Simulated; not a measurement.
## Ir(110) / 3 layers Al(110) / Ir(110): resistance against film thickness

Wanted: interface resistance and thickness dependence for Ir(110) / 3 layers Al(110) / Ir(110).

Program: an electronic-structure code. Level of theory: plane-wave DFT, PBE, PAW files; ballistic transport by layer matching (Landauer), zero bias; PAW set soft_1. Results are calculated unless marked as measured.

This is a report of a sequence of runs, with most program output left out.

### 1. The structure

The cell holds 16 atoms: 13 Ir and 3 Al. Cell: a = 2.715 Å, b = 3.839 Å, c = 22.419 Å, α = 90.0°, β = 90.0°, γ = 90.0°. It derives from Ir and Al. Regions: lead, 13 atoms (13 Ir); films, 3 atoms (3 Al). The structure is stacked along c, and the current runs across the ab planes.

### 2. With 3 layers

The film is laid into the lead at the lead's in-plane lattice, and the cell closes on the lead's own image. The mesh across the current, 26×20, is finer than the density's, because channels open and close sharply across the zone. Energies from -1 to 1 eV in steps of 0.036 eV cover the slope of the Fermi function at 300 K, so the program can form a conductance.

Contents of input.yaml:

```yaml
crystal:
  lattice:
    - [2.7148657757, 0.0, 0.0]
    - [0.0, 3.8394, 0.0]
    - [0.0, 0.0, 22.4192974226]
  atoms:
    - { symbol: Ir, position: [0.0, 0.0, 0.0302737606] }
    - { symbol: Ir, position: [0.5, 0.5, 0.0908212819] }
    - { symbol: Ir, position: [0.0, 0.0, 0.1513688032] }
    - { symbol: Ir, position: [0.5, 0.5, 0.2119163245] }
    - { symbol: Ir, position: [0.0, 0.0, 0.2724638458] }
    - { symbol: Ir, position: [0.5, 0.5, 0.3330113671] }
    - { symbol: Al, position: [0.0, 0.0, 0.3987654983] }
    - { symbol: Al, position: [0.5, 0.5, 0.4697262394] }
    - { symbol: Al, position: [0.0, 0.0, 0.5406869805] }
    - { symbol: Ir, position: [0.5, 0.5, 0.6064411117] }
    - { symbol: Ir, position: [0.0, 0.0, 0.6669886329] }
    - { symbol: Ir, position: [0.5, 0.5, 0.7275361542] }
    - { symbol: Ir, position: [0.0, 0.0, 0.7880836755] }
    - { symbol: Ir, position: [0.5, 0.5, 0.8486311968] }
    - { symbol: Ir, position: [0.0, 0.0, 0.9091787181] }
    - { symbol: Ir, position: [0.5, 0.5, 0.9697262394] }
kpoints:
  mp_grid: { grid: [14, 10, 2] }
hamiltonian:
  xc: pbe
  pseudopotentials: { kind: paw, paw: { folder: soft_1 } }
scf:
  occupations: { method: fermi_dirac, width: 0.1 }
output:
  transmission: { leads: [[0, 1]], kmesh: [26, 20], e_range: [-1.0, 1.0], de: 0.036 }
  write_potential: true
  write_density: true
  volumetric_format: npy
  elf: true
```

Run with:

```bash
dft run input.yaml --threads 4 --pin off --max-ram 8192MiB --backend cpu --events-out ev --progress --plain --runs-dir out
```

Wall time 8.3 min (4 threads of AMD EPYC 7B13 (Zen 3), shared host); peak memory 2.3 GiB.

Numbers from this step:

| Property | Result |
| --- | --- |
| free energy | -156792.4525 eV |
| energy at zero smearing | -156792.2240 eV |
| Fermi energy | 21.87 eV |
| cell area | 10.42 Å² |
| step of the lead's potential | 17.6 meV |
| ballistic conductance of the lead | 2.04e15 S/m² |
| estimated errors of the lead's conductance | 0, 4.4, 0.1 % (band edges, k-mesh, distance from neutral) |
| lead conductance per cell | 2.748 G₀ |
| conductance of the junction | 5.91e14 S/m² |
| junction conductance per cell | 0.7946 G₀ |
| estimated errors of the junction's conductance | 0.1, 0.2, 5, 5.9, 0 % (energy step, band edges, k-mesh, leads' steps, distance from neutral) |
| area resistance that the stack adds (contact term taken off, spin by spin) | 1.204 fΩ m² |

Per spin. Table of transmission, zone mean by energy, zero at the Fermi level:

energy (eV), transmission, zone mean and a bar from the least value:
```
   -1.000      0.726 #
   -0.928      0.723 
   -0.892      0.734 ##
   -0.856      0.730 #
   -0.784      0.721 
   -0.712      0.736 ##
   -0.676      0.745 ###
   -0.604      0.749 ####
   -0.532      0.789 #########
   -0.460      0.810 ############
   -0.388      0.820 ##############
   -0.316      0.828 ###############
   -0.280      0.834 ################
   -0.244      0.816 #############
   -0.172      0.804 ############
   -0.100      0.806 ############
   -0.028      0.791 ##########
    0.008      0.796 ##########
    0.080      0.798 ###########
    0.152      0.813 #############
    0.224      0.813 #############
    0.296      0.835 ################
    0.368      0.853 ##################
    0.440      0.859 ###################
    0.512      0.863 ####################
    0.584      0.848 ##################
    0.656      0.886 #######################
    0.692      0.911 ##########################
    0.764      0.913 ###########################
    0.800      0.938 ##############################
    0.836      0.930 #############################
    0.908      0.914 ###########################
    0.980      0.933 #############################
```

Per spin. The open channels, zone mean, lead by energy, zero at the Fermi level:

energy (eV), open channels, zone mean, lead and a bar from the least value:
```
   -1.000       2.52 ##
   -0.964       2.59 #####
   -0.892       2.57 ####
   -0.856       2.51 ##
   -0.784       2.46 
   -0.748       2.48 #
   -0.676       2.47 
   -0.640       2.48 #
   -0.568       2.52 ##
   -0.532       2.55 ###
   -0.460       2.56 ####
   -0.424       2.58 ####
   -0.352       2.62 ######
   -0.316       2.62 ######
   -0.244       2.63 ######
   -0.208       2.60 #####
   -0.136       2.64 #######
   -0.100       2.70 #########
   -0.028       2.74 ##########
    0.008       2.77 ###########
    0.080       2.78 ###########
    0.116       2.77 ###########
    0.188       2.80 ############
    0.224       2.83 ##############
    0.296       2.98 ###################
    0.332       3.03 #####################
    0.404       3.09 #######################
    0.440       3.10 #######################
    0.512       3.12 ########################
    0.548       3.13 ########################
    0.620       3.27 #############################
    0.656       3.29 ##############################
    0.728       3.28 ##############################
    0.764       3.21 ###########################
    0.836       3.13 ########################
    0.872       2.97 ##################
    0.944       2.71 #########
    0.980       2.52 ##
```

Transmission over k1 and k2. At 0.0080 eV from the Fermi level.

Ten even steps from '_' (0.00) to '@' (1.82):
```
______--::====**%%++++##@@++@@##++++%%**====::--____
________..--**%%@@@@++++++++++++++@@@@%%**--..______
__________--++##%%%%@@**++**++**@@%%%%##++--________
__________::==++**####%%##++##%%####**++==::________
__--::____::++**####**@@==--==@@**####**++::____::--
::::==..__::++######%%**--::--**%%######++::__..==::
....::::::::++######@@##--**--##@@######++::::::::..
..__....__..##%%##**%%**********%%**##%%##..__....__
----..__==__--++======--******--======++--__==__..--
----::__::..__..::::::**##**##**::::::..__..::__::--
----..__==__--++======--******--======++--__==__..--
..__....__..##%%##**%%**********%%**##%%##..__....__
....::::::::++######@@##--**--##@@######++::::::::..
::::==..__::++######%%**--::--**%%######++::__..==::
__--::____::++**####**@@==--==@@**####**++::____::--
__________::==++**####%%##++##%%####**++==::________
__________--++##%%%%@@**++**++**@@%%%%##++--________
________..--**%%@@@@++++++++++++++@@@@%%**--..______
______--::====**%%++++##@@++@@##++++%%**====::--____
______::::++##__::==##@@%%++%%@@##==::__##++::::____
```
Columns: k1 (b1) from -0.5 to 0.462; rows upwards: k2 (b2) from -0.5 to 0.45.

Open channels over k1 and k2. At 0.0080 eV from the Fermi level.

Ten even steps from '0' (0.00) to '9' (6.00):
```
00066655555566655555566600
00036566665555555666656300
00006666666555556666666000
00113666666665666666663110
01111333333655563333331111
66511333333555553333331156
66651333336556556333331566
96661333335566655333331666
99966333335566655333336699
99966633355666665533366699
99966333335566655333336699
96661333335566655333331666
66651333336556556333331566
66511333333555553333331156
01111333333655563333331111
00113666666665666666663110
00006666666555556666666000
00036566665555555666656300
00066655555566655555566600
00066663333666663333666600
```
Columns: k1 (b1) from -0.5 to 0.462; rows upwards: k2 (b2) from -0.5 to 0.45.

Electrostatic potential energy in the ca plane at fractional y = 0.000, with atoms of Ir and Al within 0.2 Å of it. With pseudopotentials it is smooth inside the atoms' cores, unlike the true potential.

Values in eV, 5 rows by 16 columns, each cell a mean:
```
-44   0  -6 -42  13 -23 -30  19  12  11  22  11  12  19 -28 -25
  1  18  16   2  21  10   7  23  14  16  23  16  14  23   8   9
 17  22  22  17  23  20  19  24  20  20  24  20  19  24  19  20
-16  13   9 -15  19  -1  -6  22  10  12  23  13  10  22  -5  -3
-50  -5 -11 -48  10 -29 -37  18  15  13  21  13  15  18 -35 -31
```
Columns run along c (16.0 Å, from fractional 0.01 to 0.72 of the cell; values clipped at the 3rd and 97th percentile), rows up along a (2.7 Å). Atoms in or near the plane, at fractional coordinates: Ir at (0.03, 0.00), Ir at (0.15, 0.00), Ir at (0.27, 0.00), Al at (0.40, 0.00), Al at (0.54, 0.00), Ir at (0.67, 0.00).

Valence density in the ca plane at fractional y = 0.000, with atoms of Ir and Al within 0.2 Å of it. It is the smooth field of the valence electrons, not physical close to the nuclei.

Ten even steps from '0' (0.1 e/Å³) to '9' (9.6 e/Å³), each cell a mean:
```
68730004885100269730000000000000000000048851
34310001442000024310000000000000000000014420
01000000110000001000000000000000000000001100
00000000000000000000000000000000000000000000
00000000000000000000000000000000000000000000
12200001221000012200000000000000000000012210
57520003674100157620000000000000000000036741
79830015996100279830000000000000000000149961
```
Columns run along c (16.0 Å, from fractional 0.01 to 0.72 of the cell), rows up along a (2.7 Å). Atoms in or near the plane, at fractional coordinates: Ir at (0.03, 0.00), Ir at (0.15, 0.00), Ir at (0.27, 0.00), Al at (0.40, 0.00), Al at (0.54, 0.00), Ir at (0.67, 0.00).

ELF in the ca plane at fractional y = 0.000, with atoms of Ir and Al within 0.2 Å of it. It is the smooth field of the valence electrons, not physical close to the nuclei.

Ten even steps from '0' (0.05) to '9' (0.61), each cell a mean:
```
98984558889645798985563000487784000464599897
88863347888433588864455323776676323544478885
55542234554322345543335788754468887532345543
45432123454312345432225899753357997422244543
44432223444322344433235899753458997532334443
77753336776433467753345556765577645543357764
99974458999544699984454001587785001454589996
96885558779645896895562050488883050365598797
```
Columns run along c (16.0 Å, from fractional 0.01 to 0.72 of the cell), rows up along a (2.7 Å). Atoms in or near the plane, at fractional coordinates: Ir at (0.03, 0.00), Ir at (0.15, 0.00), Ir at (0.27, 0.00), Al at (0.40, 0.00), Al at (0.54, 0.00), Ir at (0.67, 0.00).

The lead's potential steps by 18 meV from period to period, small in itself. The program estimates the junction's conductance to 5 % from the k-mesh, 0 % from the leads' distance from neutral and 5.9 % from their steps.

By hand: 1/G − 1/G_lead = 1/0.5906 − 1/2.043 = 1.20 fΩ m² with G in 10¹⁵ S/m².

### 3. With 5 layers, k-mesh 14×10×1, film layers 5

The stack now holds 5 film layers; the k-mesh follows the cell, and the energies span -0.27 to 0.27 eV.

System of this step: Ir(110) / 5 layers Al(110) / Ir(110). The cell holds 18 atoms: 13 Ir and 5 Al. Its edges and angles: a = 2.715 Å, b = 3.839 Å, c = 25.601 Å, α = 90.0°, β = 90.0°, γ = 90.0°. It derives from Ir and Al. Regions: lead, 13 atoms (13 Ir); films, 5 atoms (5 Al). The structure is stacked along c, and the current runs across the ab planes.

Contents of input.yaml:

```yaml
crystal:
  lattice:
    - [2.7148657757, 0.0, 0.0]
    - [0.0, 3.8394, 0.0]
    - [0.0, 0.0, 25.601077343]
  atoms:
    - { symbol: Ir, position: [0.0, 0.0, 0.0265112454] }
    - { symbol: Ir, position: [0.5, 0.5, 0.0795337362] }
    - { symbol: Ir, position: [0.0, 0.0, 0.132556227] }
    - { symbol: Ir, position: [0.5, 0.5, 0.1855787178] }
    - { symbol: Ir, position: [0.0, 0.0, 0.2386012086] }
    - { symbol: Ir, position: [0.5, 0.5, 0.2916236994] }
    - { symbol: Al, position: [0.0, 0.0, 0.3492057068] }
    - { symbol: Al, position: [0.5, 0.5, 0.4113472307] }
    - { symbol: Al, position: [0.0, 0.0, 0.4734887546] }
    - { symbol: Al, position: [0.5, 0.5, 0.5356302785] }
    - { symbol: Al, position: [0.0, 0.0, 0.5977718025] }
    - { symbol: Ir, position: [0.5, 0.5, 0.6553538098] }
    - { symbol: Ir, position: [0.0, 0.0, 0.7083763006] }
    - { symbol: Ir, position: [0.5, 0.5, 0.7613987914] }
    - { symbol: Ir, position: [0.0, 0.0, 0.8144212822] }
    - { symbol: Ir, position: [0.5, 0.5, 0.867443773] }
    - { symbol: Ir, position: [0.0, 0.0, 0.9204662638] }
    - { symbol: Ir, position: [0.5, 0.5, 0.9734887546] }
kpoints:
  mp_grid: { grid: [14, 10, 1] }
hamiltonian:
  xc: pbe
  pseudopotentials: { kind: paw, paw: { folder: soft_1 } }
scf:
  occupations: { method: fermi_dirac, width: 0.1 }
output:
  transmission:
    leads: [[0, 1]]
    kmesh: [26, 20]
    e_range: [-0.27, 0.27]
    de: 0.036
  write_potential: true
  write_density: true
  volumetric_format: npy
```

Wall time 3.6 min (4 threads); peak memory 1.9 GiB.

This step gave:

- free energy: -157867.5029 eV
- energy at zero smearing: -157867.2697 eV
- Fermi energy: 20.13 eV
- step of the lead's potential: 18.1 meV
- ballistic conductance of the lead: 2.03e15 S/m²
- estimated errors of the lead's conductance: 0, 4.4, 0.4 % (band edges, k-mesh, distance from neutral)
- lead conductance per cell: 2.738 G₀
- conductance of the junction: 5.35e14 S/m²
- junction conductance per cell: 0.7195 G₀
- estimated errors of the junction's conductance: 0.1, 0.1, 6.2, 9, 0.3 % (energy step, band edges, k-mesh, leads' steps, distance from neutral)
- area resistance that the stack adds (contact term taken off, spin by spin): 1.378 fΩ m²

Per spin. Table of transmission, zone mean by energy, zero at the Fermi level:

```csv
energy (eV),"transmission, zone mean"
-0.270,0.693
-0.234,0.689
-0.198,0.681
-0.162,0.676
-0.126,0.694
-0.090,0.705
-0.054,0.714
-0.018,0.713
0.018,0.723
0.054,0.730
0.090,0.732
0.126,0.739
0.162,0.737
0.198,0.737
0.234,0.762
0.270,0.768
```

The conductance of the junction is 5.3e14 S/m², 9.5 % under the 5.9e14 S/m² of the last finished run, no more than the error estimates, leads' steps apart, of 5 and 6.2 % together.

### 4. With 6 layers, k-mesh 14×10×1, film layers 6

The stack now holds 6 film layers; the k-mesh follows the cell, and the energies span -0.27 to 0.27 eV.

System of this step: Ir(110) / 6 layers Al(110) / Ir(110). The cell holds 18 atoms: 12 Ir and 6 Al. Cell: a = 2.715 Å, b = 3.839 Å, c = 25.835 Å, α = 90.0°, β = 90.0°, γ = 90.0°. It derives from Ir and Al. Regions: lead, 12 atoms (12 Ir); films, 6 atoms (6 Al). The structure is stacked along c, and the current runs across the ab planes.

input.yaml, the sections that differ from step 3:

```yaml
crystal:
  lattice:
    - [2.7148657757, 0.0, 0.0]
    - [0.0, 3.8394, 0.0]
    - [0.0, 0.0, 25.8345344154]
  atoms:
    - { symbol: Ir, position: [0.0, 0.0, 0.0262716731] }
    - { symbol: Ir, position: [0.5, 0.5, 0.0788150194] }
    - { symbol: Ir, position: [0.0, 0.0, 0.1313583657] }
    - { symbol: Ir, position: [0.5, 0.5, 0.183901712] }
    - { symbol: Ir, position: [0.0, 0.0, 0.2364450583] }
    - { symbol: Ir, position: [0.5, 0.5, 0.2889884046] }
    - { symbol: Al, position: [0.0, 0.0, 0.3460500647] }
    - { symbol: Al, position: [0.5, 0.5, 0.4076300388] }
    - { symbol: Al, position: [0.0, 0.0, 0.4692100129] }
    - { symbol: Al, position: [0.5, 0.5, 0.5307899871] }
    - { symbol: Al, position: [0.0, 0.0, 0.5923699612] }
    - { symbol: Al, position: [0.5, 0.5, 0.6539499353] }
    - { symbol: Ir, position: [0.0, 0.0, 0.7110115954] }
    - { symbol: Ir, position: [0.5, 0.5, 0.7635549417] }
    - { symbol: Ir, position: [0.0, 0.0, 0.816098288] }
    - { symbol: Ir, position: [0.5, 0.5, 0.8686416343] }
    - { symbol: Ir, position: [0.0, 0.0, 0.9211849806] }
    - { symbol: Ir, position: [0.5, 0.5, 0.9737283269] }
# kpoints, hamiltonian, scf, output: as in step 3
```

Wall time 3.5 min (4 threads); peak memory 1.8 GiB.

This step gave:

```
free energy                                                                : -146468.1077 eV
energy at zero smearing                                                    : -146467.8903 eV
Fermi energy                                                               : 19.12 eV
step of the lead's potential                                               : 28.2 meV
ballistic conductance of the lead                                          : 2.05e15 S/m²
estimated errors of the lead's conductance                                 : 0, 4.4, 0.2 % (band edges, k-mesh, distance from neutral)
lead conductance per cell                                                  : 2.754 G₀
conductance of the junction                                                : 5.93e14 S/m²
junction conductance per cell                                              : 0.7975 G₀
estimated errors of the junction's conductance                             : 0.1, 0.1, 6.2, 16.1, 0.7 % (energy step, band edges, k-mesh, leads' steps, distance from neutral)
area resistance that the stack adds (contact term taken off, spin by spin) : 1.198 fΩ m²
```

Per spin. Table of transmission, zone mean by energy, zero at the Fermi level:

```csv
energy (eV),"transmission, zone mean"
-0.270,0.665
-0.234,0.684
-0.198,0.700
-0.162,0.715
-0.126,0.736
-0.090,0.736
-0.054,0.758
-0.018,0.785
0.018,0.810
0.054,0.835
0.090,0.837
0.126,0.848
0.162,0.861
0.198,0.879
0.234,0.916
0.270,0.942
```

The conductance of the junction is 5.9e14 S/m², 11 % over the 5.3e14 S/m² of the last finished run, no more than the error estimates, leads' steps apart, of 6.2 and 6.2 % together. The estimate from the leads' steps, 16 %, is larger still.

### 5. With 8 layers, k-mesh 14×10×1, film layers 8

The stack now holds 8 film layers; the k-mesh follows the cell, and the energies span -0.27 to 0.27 eV.

System of this step: Ir(110) / 8 layers Al(110) / Ir(110). The cell holds 20 atoms: 12 Ir and 8 Al. Its edges and angles: a = 2.715 Å, b = 3.839 Å, c = 29.016 Å, α = 90.0°, β = 90.0°, γ = 90.0°. It derives from Ir and Al. Regions: lead, 12 atoms (12 Ir); films, 8 atoms (8 Al). The structure is stacked along c, and the current runs across the ab planes.

input.yaml, the sections that differ from step 4:

```yaml
crystal:
  lattice:
    - [2.7148657757, 0.0, 0.0]
    - [0.0, 3.8394, 0.0]
    - [0.0, 0.0, 29.0163143358]
  atoms:
    - { symbol: Ir, position: [0.0, 0.0, 0.0233908565] }
    - { symbol: Ir, position: [0.5, 0.5, 0.0701725694] }
    - { symbol: Ir, position: [0.0, 0.0, 0.1169542824] }
    - { symbol: Ir, position: [0.5, 0.5, 0.1637359953] }
    - { symbol: Ir, position: [0.0, 0.0, 0.2105177082] }
    - { symbol: Ir, position: [0.5, 0.5, 0.2572994212] }
    - { symbol: Al, position: [0.0, 0.0, 0.3081039929] }
    - { symbol: Al, position: [0.5, 0.5, 0.3629314235] }
    - { symbol: Al, position: [0.0, 0.0, 0.4177588541] }
    - { symbol: Al, position: [0.5, 0.5, 0.4725862847] }
    - { symbol: Al, position: [0.0, 0.0, 0.5274137153] }
    - { symbol: Al, position: [0.5, 0.5, 0.5822411459] }
    - { symbol: Al, position: [0.0, 0.0, 0.6370685765] }
    - { symbol: Al, position: [0.5, 0.5, 0.6918960071] }
    - { symbol: Ir, position: [0.0, 0.0, 0.7427005788] }
    - { symbol: Ir, position: [0.5, 0.5, 0.7894822918] }
    - { symbol: Ir, position: [0.0, 0.0, 0.8362640047] }
    - { symbol: Ir, position: [0.5, 0.5, 0.8830457176] }
    - { symbol: Ir, position: [0.0, 0.0, 0.9298274306] }
    - { symbol: Ir, position: [0.5, 0.5, 0.9766091435] }
# kpoints, hamiltonian, scf, output: as in step 4
```

The job ended after 3.9 min (4 threads; peak memory 2 GiB; 14 min of CPU time).

Numbers from this step:

```yaml
free_energy: -147543.0580 eV
energy_at_zero_smearing: -147542.8295 eV
fermi_energy: 17.84 eV
step_of_the_lead_s_potential: 32.6 meV
ballistic_conductance_of_the_lead: 2.04e15 S/m²
estimated_errors_of_the_lead_s_conductance: 0, 4.4, 0.3 % (band edges, k-mesh, distance from neutral)
lead_conductance_per_cell: 2.742 G₀
conductance_of_the_junction: 5.29e14 S/m²
junction_conductance_per_cell: 0.7117 G₀
estimated_errors_of_the_junction_s_conductance: 0, 0.5, 6.2, 19, 0.6 % (energy step, band edges, k-mesh, leads' steps, distance from neutral)
area_resistance_that_the_stack_adds_contact_term_taken_off_spin_by_spin: 1.399 fΩ m²
```

Per spin. Table of transmission, zone mean by energy, zero at the Fermi level:

```csv
energy (eV),"transmission, zone mean"
-0.270,0.816
-0.234,0.819
-0.198,0.797
-0.162,0.781
-0.126,0.779
-0.090,0.757
-0.054,0.719
-0.018,0.724
0.018,0.700
0.054,0.701
0.090,0.677
0.126,0.674
0.162,0.674
0.198,0.689
0.234,0.699
0.270,0.709
```

The conductance of the junction is 5.3e14 S/m², 11 % under the 5.9e14 S/m² of the last finished run, no more than the error estimates, leads' steps apart, of 6.2 and 6.2 % together. The estimate from the leads' steps, 19 %, is larger still.

(Part 1 of 2 ends here.)

[Logs are printed without paths, hosts, clocks, repeated set-up lines and the standing remarks that a program may print on its own settings, such as how far it seeks lower states.]

[Hosts, paths, dates, database ids (printed as entryN), source tags and the programs' standing remarks are cut or masked in the printed files.]
